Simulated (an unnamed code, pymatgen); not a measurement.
# What cell gives these lines?

The list is the powder pattern of one crystalline phase, taken with neutrons of λ = 1 Å (absorption by B left out). It contains Nb, N and B.

Simulated with pymatgen: kinematic powder neutron diffraction, constant wavelength, bound coherent scattering lengths of natural elements, Lorentz factor 1/(sin² θ cos θ), nuclear scattering alone; isotropic B of 0.64 Å² (Nb), 1.23 Å² (N) and 0.95 Å² (B). In this Laue class inequivalent planes fall at the same angle; a line is named by one strong member, which may differ between radiations. Listed are lines of intensity 2 or more between 2° and 75°.

```
2θ (°)   d (Å)      I
10.931  5.2494    2.7
21.226  2.7148    3.1
25.589  2.2578  100.0
27.899  2.0741    2.5
36.376  1.6019   47.2
36.629  1.5912   46.8
44.791  1.3123    9.9
45.216  1.3006   29.4
52.579  1.1289   20.9
59.190  1.0124   31.6
59.539  1.0070   31.6
65.289  0.9269   12.4
65.784  0.9207   24.9
65.949  0.9187   12.5
```

**Task.** Index the lines, give the cell and say what the absences tell of the space group.

The lines index on hexagonal axes, where 1/d² = 4(h² + hk + k²)/(3a²) + l²/c². Least squares over the listed lines gives 4/(3a²) = 0.131654 and 1/c² = 0.004032 Å⁻².

| 2θ (°) | 1/d² obs | hkl | 1/d² calc |
| --- | --- | --- | --- |
| 10.931 | 0.03629 | 003 | 0.03629 |
| 21.226 | 0.13568 | 101 | 0.13569 |
| 25.589 | 0.19617 | 104 | 0.19617 |
| 27.899 | 0.23245 | 015 | 0.23246 |
| 36.376 | 0.38972 | 018 | 0.38972 |
| 36.629 | 0.39497 | 110 | 0.39496 |
| 44.791 | 0.58064 | 0 0 12 | 0.58064 |
| 45.216 | 0.59113 | 024 | 0.59113 |
| 52.579 | 0.78467 | 208 | 0.78468 |
| 59.190 | 0.97561 | 1 1 12 | 0.97561 |
| 59.539 | 0.98610 | 214 | 0.98610 |
| 65.289 | 1.16392 | 1 0 16 | 1.16391 |
| 65.784 | 1.17964 | 128 | 1.17964 |
| 65.949 | 1.18490 | 300 | 1.18489 |

Cell: a = 3.1824 Å, c = 15.7481 Å; volume 138.1 Å³.

All indices obey -h+k+l=3n, so the lattice is rhombohedrally centred (R). The space group sets no further condition on zones or rows. Absences alone leave R3, R-3, R32, R3m and R-3m; intensities must choose among them.

The lines alone don't give the cell's content. In the model, 3 formula units of Nb2BN fill the cell, 11.5 Å³ a site, density 7.60 g/cm³.

The structure behind the pattern is Nb₂BN in R-3m (no. 166):

| site | atom | x | y | z |
| --- | --- | --- | --- | --- |
| 6c | Nb | 1/3 | 2/3 | 0.9190 |
| 3b | N | 2/3 | 1/3 | 5/6 |
| 3a | B | 0 | 0 | 0 |

The structure is made up (other elements in a known structure type) and was relaxed with DFT (r2SCAN) in that symmetry; it need not be stable.

What the underlying runs cost (Nb2BN), all on 4 threads of Intel Xeon Platinum 8488C (Sapphire Rapids), shared host:

| program | run | level | atoms | k-mesh | cutoff | wall time |
| --- | --- | --- | --- | --- | --- | --- |
| pymatgen | neutron powder pattern | – | – | – | – | 1.4 s |
| unnamed code | cell relaxation | r2SCAN | 4 | 10×10×10 | 500 eV | 19 s |

[Logs are printed without paths, hosts, clocks, repeated set-up lines and the standing remarks that a program may print on its own settings, such as how far it seeks lower states.]

[A formula made up here can match a known compound.]
